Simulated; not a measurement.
**1T-PdS2 bilayer (AA) in a perpendicular field**

Aim: how the 1T-PdS2 bilayer (AA) screens a field along its normal, and what the field does to its bands. A positive field points along +c.

Method: plane-wave DFT, PBE-D3(BJ), built-in PAW, in the first sound run; inputs show where later runs differ.

## (1) Starting point

The cell holds 6 atoms: 4 S and 2 Pd. Cell: a = 3.550 Å, b = 3.550 Å, c = 45.757 Å, α = 90.0°, β = 90.0°, γ = 120.0°. Regions: layer 1: 1T-PdS2, 3 atoms (2 S and 1 Pd); layer 2: 1T-PdS2, 3 atoms (2 S and 1 Pd). Vacuum lies along c.

## (2) Relaxing the slab

The starting cell is a guess, so the in-plane lattice and the atoms are relaxed first, with the slab cut off from its images along the normal.

input.yaml

```yaml
crystal:
  lattice:
    - [3.55, 0.0, 0.0]
    - [-1.775, 3.0743901834, 0.0]
    - [0.0, 0.0, 45.7565264467]
  atoms:
    - { symbol: S, position: [0.6666666667, 0.3333333333, 0.4196122715] }
    - { symbol: Pd, position: [0.0, 0.0, 0.4434150314] }
    - { symbol: S, position: [0.3333333333, 0.6666666667, 0.4672177913] }
    - { symbol: S, position: [0.6666666667, 0.3333333333, 0.5327822087] }
    - { symbol: Pd, position: [0.0, 0.0, 0.5565849686] }
    - { symbol: S, position: [0.3333333333, 0.6666666667, 0.5803877285] }
  periodic: [true, true, false]
kpoints:
  mp_grid: { grid: [12, 12, 1] }
hamiltonian:
  xc: pbe
  dispersion: d3bj
scf:
  occupations: { method: fermi_dirac, width: 0.05 }
  convergence: { dr2_threshold: 1.0e-09 }
relax:
  f_tol: 0.004
  max_steps: 90
  cell: {}
output:
  write_potential: true
  write_density: true
  volumetric_format: npy
```

Run with:

```bash
> dft run input.yaml --threads 4 --pin off --max-ram 6144MiB --backend cpu --events-out ev --progress --plain --runs-dir out
```

Numbers of over 12 decimals in the logs are rounded to 6 here.

The program printed:

```text
Warning: relax.cell: scf.convergence.dr2_threshold = 1e-9 eV is looser than the 1.99170778742e-10 eV advised for a relaxation that steers and ends on the stress (1e-10 eV for each atom of the cell: 6, times the square of relax.cell.stress_2d_tol = 0.05 N/m over 17.4 Å (the atoms' height at the walk's start and 5 Å past either face), 2.881e-2 GPa, over a crystal's default 0.05). What an SCF threshold leaves in a stress goes as its square root, and in the free energy as the threshold itself, and one threshold admits the most on a small cell: [figures from the program's tests cut] Set scf.convergence.dr2_threshold to 1.99170778742e-10 eV or tighter. [rest of the remark cut]
Engine: dft, aarch64-unknown-linux-gnu
Pseudopotentials: kind: paw
Pseudopotential: S, paw, valence charge 6, recommended cutoff 420 eV (normal), S.paw
Pseudopotential: Pd, paw, valence charge 18, recommended cutoff 420 eV (normal), Pd.paw
Functional definition: PBE
  parameter kappa = 0.804
  parameter beta = 0.066725
  exchange = pbe_x(kappa = kappa, mu = beta*pi^2/3)
  correlation = pbe_c(beta = beta)
Crystal: 6 atoms, lattice volume = 499.391 Å³
Basis set: ecut = 420 eV, 9639 PW (Γ), exchange–correlation on 48×48×640 points (8 copies of the dense FFT grid, shifted against one another)
Bands: 36, of which v1, the nominal top of the filled ones, is band 30 counted from 1 (29 counted from 0)
Symmetry: 12 space group operations
Space group: P-3m1 (ITA 164), of the structure as read, at distance tolerance 7.9e-5 Å
k-points: 19 of 144
Non-local potential: S, projectors of the file, l = 0: 2, l = 1: 2, l = 2: 2
Non-local potential: Pd, projectors of the file, l = 0: 2, l = 1: 2, l = 2: 2, l = 3: 1
PAW form: soft (Blöchl's): semilocal exchange-correlation on the pseudo side does not see the compensation charge
PAW one-centre angular grid: S, 110 points (default); XC on 64 Gauss nodes
PAW one-centre angular grid: Pd, 590 points (default); XC on 64 Gauss nodes
Initial density: superposition of atomic densities (neutral atoms: chi_scale 0, normalization atom), corrected by the library's trained network
Initial wavefunctions: pseudopotential atomic-orbital guess
Functional: x = pbe(κ = 0.804, μ = 0.219515), c = pbe(β = 0.066725)
SCF iter   1: F=—  HF=-17556.396622 eV  |F-HF|=—  |Δ(HF+E_count)|=         —  Δρ=2.14e-3  dr2=1.55e-2  ethr=1.77e-3  ⟨swp⟩=21.1  Hψ=6188  notcnv=0
preconditioner: auto → Resta (q_TF=auto, 1.917 Å⁻¹)  ε∞=2.6  [insulator: Δε(μ)=0.654 eV  Ē_g=8.582 eV  σ=0.050 eV  W_gap=1.00  n_scr=26 (ndim 8)  ℏωp=11.0 eV  f_vac=0.760  D(μ)=0.01/eV (n_scr^D=0)  ε∞_Penn≈2.6  vacuum switching on, ρ_ref=5.3e-3 e/Å³]
SCF iter   2: F=—  HF=-17556.395443 eV  |F-HF|=—  |Δ(HF+E_count)|=   1.18e-3  Δρ=9.99e-4  dr2=3.65e-3  ethr=2.59e-5  ⟨swp⟩=3.7  Hψ=1875  notcnv=0  defer=4
SCF iter   3: F=—  HF=-17556.396504 eV  |F-HF|=—  |Δ(HF+E_count)|=   1.06e-3  Δρ=5.72e-4  dr2=9.18e-3  ethr=6.08e-6  ⟨swp⟩=3.5  Hψ=1623  notcnv=0  defer=4  recentre
SCF iter   4: F=—  HF=-17556.395617 eV  |F-HF|=—  |Δ(HF+E_count)|=   8.87e-4  Δρ=1.18e-4  dr2=8.66e-5  ethr=6.08e-6  ⟨swp⟩=2.4  Hψ=961  notcnv=0  defer=4
SCF iter   5: F=—  HF=-17556.395552 eV  |F-HF|=—  |Δ(HF+E_count)|=   6.54e-5  Δρ=1.16e-4  dr2=8.22e-5  ethr=1.44e-7  ⟨swp⟩=3.4  Hψ=1631  notcnv=0  defer=4
SCF iter   6: F=—  HF=-17556.395545 eV  |F-HF|=—  |Δ(HF+E_count)|=   6.52e-6  Δρ=3.14e-5  dr2=9.85e-6  ethr=1.37e-7  ⟨swp⟩=3.0  Hψ=1201  notcnv=0  defer=4
SCF iter   7: F=—  HF=-17556.395536 eV  |F-HF|=—  |Δ(HF+E_count)|=   9.07e-6  Δρ=1.63e-5  dr2=4.09e-6  ethr=1.64e-8  ⟨swp⟩=2.9  Hψ=1474  notcnv=0  defer=4
SCF iter   8: F=—  HF=-17556.395628 eV  |F-HF|=—  |Δ(HF+E_count)|=   9.16e-5  Δρ=9.31e-6  dr2=1.25e-6  ethr=6.82e-9  ⟨swp⟩=1.4  Hψ=820  notcnv=0  defer=4
SCF iter   9: F=—  HF=-17556.395628 eV  |F-HF|=—  |Δ(HF+E_count)|=   5.85e-8  Δρ=1.74e-6  dr2=1.67e-8  ethr=2.08e-9  ⟨swp⟩=3.2  Hψ=1331  notcnv=0  defer=4
SCF iter  10: F=—  HF=-17556.395628 eV  |F-HF|=—  |Δ(HF+E_count)|=   1.77e-9  Δρ=1.11e-6  dr2=8.87e-9  ethr=2.78e-11  ⟨swp⟩=3.4  Hψ=1719  notcnv=0  defer=4
SCF iter  11: F=—  HF=-17556.395628 eV  |F-HF|=—  |Δ(HF+E_count)|=   1.16e-9  Δρ=5.71e-7  dr2=4.37e-9  ethr=1.48e-11  ⟨swp⟩=2.1  Hψ=1087  notcnv=0  defer=4
SCF iter  12: F=-17556.395628 eV  HF=-17556.395628 eV  |F-HF|=3.49e-10  |Δ(HF+E_count)|=  5.93e-10  Δρ=2.07e-7  dr2=3.54e-10  ethr=1.67e-12  ⟨swp⟩=9.4  Hψ=5840  notcnv=0
SCF 1 converged in 12 iterations: F = -17556.395628 eV  dr2 = 3.54e-10
  greatest PAW one-centre occupation: 0.999 electrons in one spin orbital (limit 2), on the Pd atom at site 4 (counted from 0), in its partial waves of l = 0
relax step   1: F+E_penalty+E_count = -17556.39562750 eV  Δ(F+E_penalty+E_count) = +0.000e0 eV  max|allowed force component| = 1.744e0 eV/Å  Δτ_max = 0.0000 Å  P = +9.522 N/m  Ω = 499.391 Å³  fix = [c, alpha, beta]  reactions: c +0.000 N/m  (12 SCF iters, accepted)
Crystal: 6 atoms, lattice volume = 494.236 Å³
Basis set: ecut = 420 eV, 9555 PW (Γ), exchange–correlation on 48×48×640 points (8 copies of the dense FFT grid, shifted against one another)
Initial density: handed on by an earlier stage of this run
Initial wavefunctions: those handed on with the density
iter 1 solved again at ethr=3.10e-4 eV; its pass at ethr=3.10e-3 eV (dr2=1.86e-1 eV) is discarded
SCF iter   1: F=—  HF=-17556.942683 eV  |F-HF|=—  |Δ(HF+E_count)|=         —  Δρ=8.24e-3  dr2=1.76e-1  ethr=3.10e-4  ⟨swp⟩=2.5  Hψ=5267  notcnv=0
preconditioner: auto → LDOS  [insulator: Δε(μ)=0.347 eV  Ē_g=8.173 eV  σ=0.050 eV  W_gap=0.94  n_scr=26 (ndim 8)  ℏωp=11.1 eV  f_vac=0.756  D(μ)=0.15/eV (n_scr^D=2)  ε∞_Penn≈2.8  β→1.0]
SCF iter   2: F=—  HF=-17557.000706 eV  |F-HF|=—  |Δ(HF+E_count)|=   5.80e-2  Δρ=5.39e-3  dr2=8.85e-1  ethr=2.94e-4  ⟨swp⟩=4.9  Hψ=1628  notcnv=0  defer=2  recentre
preconditioner: auto → Resta (q_TF=auto, 1.920 Å⁻¹)  ε∞=2.8  [insulator: Δε(μ)=0.486 eV  Ē_g=8.200 eV  σ=0.050 eV  W_gap=0.98  n_scr=26 (ndim 8)  ℏωp=11.1 eV  f_vac=0.757  D(μ)=0.04/eV (n_scr^D=0)  ε∞_Penn≈2.8  vacuum switching on, ρ_ref=4.9e-3 e/Å³  β→0.5]
SCF iter   3: F=—  HF=-17556.929151 eV  |F-HF|=—  |Δ(HF+E_count)|=   7.16e-2  Δρ=3.41e-3  dr2=1.66e-1  ethr=2.94e-4  ⟨swp⟩=5.1  Hψ=1672  notcnv=0  defer=3
SCF iter   4: F=—  HF=-17556.917190 eV  |F-HF|=—  |Δ(HF+E_count)|=   1.20e-2  Δρ=1.00e-3  dr2=1.85e-3  ethr=2.77e-4  ⟨swp⟩=3.3  Hψ=1108  notcnv=0  defer=3
SCF iter   5: F=—  HF=-17556.917989 eV  |F-HF|=—  |Δ(HF+E_count)|=   7.99e-4  Δρ=3.82e-4  dr2=1.43e-3  ethr=3.09e-6  ⟨swp⟩=3.2  Hψ=1561  notcnv=0  defer=3
[...]
SCF iter   8: F=—  HF=-17556.965889 eV  |F-HF|=—  |Δ(HF+E_count)|=   1.18e-4  Δρ=3.62e-5  dr2=2.87e-5  ethr=7.23e-8  ⟨swp⟩=2.7  Hψ=1373  notcnv=0
SCF iter   9: F=—  HF=-17556.965885 eV  |F-HF|=—  |Δ(HF+E_count)|=   4.11e-6  Δρ=1.71e-5  dr2=7.19e-6  ethr=4.78e-8  ⟨swp⟩=1.8  Hψ=875  notcnv=0
SCF iter  10: F=—  HF=-17556.965885 eV  |F-HF|=—  |Δ(HF+E_count)|=   1.93e-7  Δρ=3.92e-6  dr2=1.19e-7  ethr=1.20e-8  ⟨swp⟩=3.2  Hψ=1357  notcnv=0
SCF iter  11: F=—  HF=-17556.965973 eV  |F-HF|=—  |Δ(HF+E_count)|=   8.79e-5  Δρ=1.51e-6  dr2=2.60e-8  ethr=1.99e-10  ⟨swp⟩=3.3  Hψ=1600  notcnv=0
SCF iter  12: F=-17556.965973 eV  HF=-17556.965973 eV  |F-HF|=9.97e-10  |Δ(HF+E_count)|=   1.43e-9  Δρ=3.24e-7  dr2=7.48e-10  ethr=1.67e-12  ⟨swp⟩=10.4  Hψ=6532  notcnv=0
SCF 3 converged in 12 iterations: F = -17556.965973 eV  dr2 = 7.48e-10
relax step   3: F+E_penalty+E_count = -17556.96597303 eV  Δ(F+E_penalty+E_count) = -4.815e-2 eV  max|allowed force component| = 1.264e-1 eV/Å  Δτ_max = 0.1946 Å  P = +0.673 N/m  Ω = 491.536 Å³  energy of the carried Pulay correction = +3.676e-4 eV  fix = [c, alpha, beta]  reactions: c +0.000 N/m  (12 SCF iters, accepted)
[...]
relax step   4: F+E_penalty+E_count = -17556.93120164 eV  Δ(F+E_penalty+E_count) = +3.477e-2 eV  max|allowed force component| = 3.067e-1 eV/Å  Δτ_max = 0.1950 Å  P = +0.549 N/m  Ω = 495.881 Å³  energy of the carried Pulay correction = +1.635e-4 eV  fix = [c, alpha, beta]  (10 SCF iters, rejected (line search))
[...]
relax step   5: F+E_penalty+E_count = -17556.97306945 eV  Δ(F+E_penalty+E_count) = -7.096e-3 eV  max|allowed force component| = 3.657e-2 eV/Å  Δτ_max = 0.0499 Å  P = +0.195 N/m  Ω = 495.314 Å³  energy of the carried Pulay correction = +1.901e-4 eV  fix = [c, alpha, beta]  reactions: c +0.000 N/m  (11 SCF iters, accepted)
[...]
relax step   6: F+E_penalty+E_count = -17556.97418337 eV  Δ(F+E_penalty+E_count) = -1.114e-3 eV  max|allowed force component| = 6.412e-3 eV/Å  Δτ_max = 0.0271 Å  P = -0.096 N/m  Ω = 497.098 Å³  energy of the carried Pulay correction = +1.067e-4 eV  fix = [c, alpha, beta]  reactions: c -0.000 N/m  (9 SCF iters, accepted)
[...]
relax step   7: F+E_penalty+E_count = -17556.97423524 eV  Δ(F+E_penalty+E_count) = -5.187e-5 eV  max|allowed force component| = 1.408e-3 eV/Å  Δτ_max = 0.0028 Å  P = -0.001 N/m  Ω = 496.827 Å³  energy of the carried Pulay correction = +1.193e-4 eV  fix = [c, alpha, beta]  reactions: c -0.000 N/m  (8 SCF iters, accepted)
Initial wavefunctions: pseudopotential atomic-orbital guess (no wavefunctions were taken with the density)
iter 1 solved again at ethr=3.51e-7 eV; its pass at ethr=3.10e-3 eV (dr2=2.11e-4 eV) is discarded
SCF iter   1: F=—  HF=-17556.974151 eV  |F-HF|=—  |Δ(HF+E_count)|=         —  Δρ=4.02e-6  dr2=1.79e-8  ethr=3.51e-7  ⟨swp⟩=5.5  Hψ=8781  notcnv=0
eigensolver tolerance schedule: the retry pair's looser diagonalisation over-reported the residual by 11786.30 of it (diagonalisation noise at an unbounded share of the residual, at the tolerance the schedule requests for it); recorded, not acted on — ethr = c·dr2/N_el stays at c = 1.0e-1
SCF iter   2: F=—  HF=-17556.974127 eV  |F-HF|=—  |Δ(HF+E_count)|=   2.47e-5  Δρ=1.47e-6  dr2=1.59e-8  ethr=2.98e-11  ⟨swp⟩=6.2  Hψ=3028  notcnv=0
SCF iter   3: F=—  HF=-17556.974127 eV  |F-HF|=—  |Δ(HF+E_count)|=   5.09e-9  Δρ=6.11e-7  dr2=2.58e-9  ethr=2.65e-11  ⟨swp⟩=3.2  Hψ=1474  notcnv=0
SCF iter   4: F=-17556.974127 eV  HF=-17556.974127 eV  |F-HF|=3.82e-10  |Δ(HF+E_count)|=  8.80e-10  Δρ=1.79e-7  dr2=5.88e-10  ethr=1.67e-12  ⟨swp⟩=18.9  Hψ=6250  notcnv=0
SCF 8 converged in 4 iterations: F = -17556.974127 eV  dr2 = 5.88e-10
relax step   8: F+E_penalty+E_count = -17556.97412663 eV  Δ(F+E_penalty+E_count) = +1.086e-4 eV  max|allowed force component| = 1.399e-3 eV/Å  Δτ_max = 0.0000 Å  P = -0.005 N/m  Ω = 496.827 Å³  fix = [c, alpha, beta]  reactions: c -0.000 N/m  stress off target by 4.83e-3 N/m on what of the cell is left free  SCF on the basis re-selected at this cell (its energy is not comparable with the rows above)  (4 SCF iters)
basis re-selected at this cell: Δ(F+E_penalty+E_count) = +1.086e-4 eV, ΔP = -0.004 N/m vs the last step (what re-selecting the basis moved, of the pressure what is left beyond the Pulay correction that the steps carried, after the strain that the cell walked since its last selection, with what the two solves' SCF thresholds leave and, on support functions, any second-order correction that the steps lacked; it is no m [...]
WARN: The output density's exchange-correlation potential varies sharply where the density is thin. Do not read a vacuum level from v_tot or v_xc, or from such a field of the output density. On a cell that repeats whose density bears no net charge and no dipole along the vacuum's axis use v_es (v_loc + v_h of the components); under efield.dipole_correction with no amplitude use v_es + v_field, which holds any externa [...]
SCF converged after 4 iterations
Free energy (F): -17556.974127 eV
Harris-Foulkes:  -17556.974127 eV  (|F-HF|=3.82e-10)
Internal energy: -17556.962088 eV  (E = F + TS)
E sigma→0 (E₀):  -17556.968107 eV
Entropy (-TS):   -0.012039 eV (-2.007 meV/atom)
Fermi energy:    -5.394471 eV
--- Per-component energies (eV) ---
  E_band       = -1535.907852
  E_kinetic    = 1447.643877
  E_local      = -264085.072136  (includes V_loc(G=0)·N_el)
  E_nonlocal   = 545.110797
  E_hartree    = 131000.668513
  E_xc         = -724.672252
  E_vxc        = -771.725250  (∫ρ·V_xc dr)
  E_paw        = -9897.997961  (= ΣΔE_a)
  E_vpaw       = -673.197310  (= ΣTr[D̂ρ^β])
  E_aug_tail   = 0.000417  (compensation charges beyond the density's cutoff)
  E_ewald      = 124159.419247
  E_disp       = -2.062590  (pairwise vdW)
  E_smearing   = -0.012039  (= −TS)
  E_closure    = 0.000000  (closes the sum)
  Σ components = -17556.974127   (vs F -17556.974127, Δ=0.00e0)
--- Forces (eV/Å), atoms counted from 1 ---
  atom   1  S      0.00000000     0.00000000    -0.00078447
  atom   2  Pd    -0.00000000    -0.00000000     0.00139941
  atom   3  S      0.00000000    -0.00000000     0.00029650
  atom   4  S     -0.00000000     0.00000000    -0.00029650
  atom   5  Pd    -0.00000000     0.00000000    -0.00139941
  atom   6  S      0.00000000    -0.00000000     0.00078447
  max |Σ_I F_I| component: 2.31e-18 eV/Å
--- 2D stress c σ (N/m, compression-positive) ---
       -0.004826       0.000000       0.000000
       -0.000000      -0.004826       0.000000
        0.000000       0.000000      -0.000000
  P = ½ c Tr σ = -0.0048 N/m
--- Band table (eV; the first three rows and the last of 19) ---
  k-point 0: bands = [... 26 lower, -6.7824, -6.3701, -6.3701, -5.4889, -4.2004, -4.2004, -3.6400, -3.6400, ... 2 higher]
  k-point 1: bands = [... 26 lower, -6.7901, -6.4927, -6.3660, -5.3898, -4.4258, -4.3042, -3.9820, -3.6974, ... 2 higher]
  k-point 2: bands = [... 26 lower, -6.8820, -6.5725, -6.4217, -5.8851, -4.7342, -4.4936, -4.3681, -3.8109, ... 2 higher]
  k-point 18: bands = [... 26 lower, -7.7922, -7.7922, -7.2382, -7.2382, -5.2456, -5.2456, -4.0447, -4.0447, ... 2 higher]
  the weakly bound empty levels are not read free of the cell's end (no_gap_told)
--- Relaxed structure (7 steps of the walk, 6 accepted, 1 SCFs on fresh bases) ---
  F+E_penalty+E_count = -17556.97412663 eV   max|allowed force component| = 1.399e-3 eV/Å   (the final SCF, on the basis selected at the relaxed cell)
  cell:  # Å, volume = 496.8275 Å³
    - [3.540878, 0, 0]
    - [-1.770439, 3.066490, 0]
    - [0, 0, 45.7565264467]
  atoms:
    - { symbol: S, position: [0.666667, 0.333333, 0.422702] }
    - { symbol: Pd, position: [-3.217194192685916e-18, 0, 0.450160] }
    - { symbol: S, position: [0.333333, 0.666667, 0.476920] }
    - { symbol: S, position: [0.666667, 0.333333, 0.523080] }
    - { symbol: Pd, position: [3.217194192685916e-18, 0, 0.549840] }
    - { symbol: S, position: [0.333333, 0.666667, 0.577298] }
```

The job ended after 56 s (4 threads of Arm Neoverse V1, shared host; peak memory 1 GiB).

Relaxation path:

```csv
step,energy less that of the first step (eV),largest force component (eV/Å),volume (Å³)
1,0.0000,1.7440,499.39
2,-0.5222,0.1875,494.24
3,-0.5703,0.1264,491.54
4,-0.5356,0.3067,495.88
5,-0.5774,0.0366,495.31
6,-0.5786,0.0064,497.10
7,-0.5786,0.0014,496.83
8*,-0.5785,0.0014,496.83
```

Relaxation steps marked * repeat the geometry before them on a plane-wave basis chosen anew for their cell, so energy and pressure can jump there. Relaxation step 4 was tried and not accepted.

Forces are held to the 12 operations that the run works with; a distortion that breaks them can't arise in this run.

```csv
cell as run,before,after,change
a (Å),3.550,3.541,-0.3 %
b (Å),3.550,3.541,-0.3 %
```

The atoms that moved most (Å, along periodic axes as changes of fractional coordinates times the final cell, across vacuum about the mean position):

```csv
atom,dx,dy,dz,length
S3,0.000,0.000,0.444,0.444
S4,0.000,0.000,-0.444,0.444
Pd5,0.000,0.000,-0.309,0.309
Pd2,0.000,0.000,0.309,0.309
S1,0.000,0.000,0.141,0.141
S6,0.000,0.000,-0.141,0.141
```

Final coordinates:

```xyz
6
Lattice="3.5409 0.0000 0.0000 -1.7704 3.0665 0.0000 0.0000 0.0000 45.7565" Properties=species:S:1:pos:R:3
S     1.7704    1.0222   19.3414
Pd    0.0000    0.0000   20.5977
S     0.0000    2.0443   21.8222
S     1.7704    1.0222   23.9343
Pd    0.0000    0.0000   25.1588
S     0.0000    2.0443   26.4152
```

This step gave:

| Quantity | Value |
| --- | --- |
| energy at zero smearing | -17556.9681 eV |

The lattice constant a goes from 3.550 to 3.541 Å.

[end of part 1 of 4]

[Logs are printed without paths, hosts, clocks, repeated set-up lines and the standing remarks that a program may print on its own settings, such as how far it seeks lower states.]

[Hosts, paths, dates, database ids (printed as entryN), source tags and the programs' standing remarks are cut or masked in the printed files.]

[Maps of the electrostatic potential energy from the program leave out the sawtooth potential of an applied field or a dipole correction, so their vacuum need not be flat; planar profiles and work functions include it.]
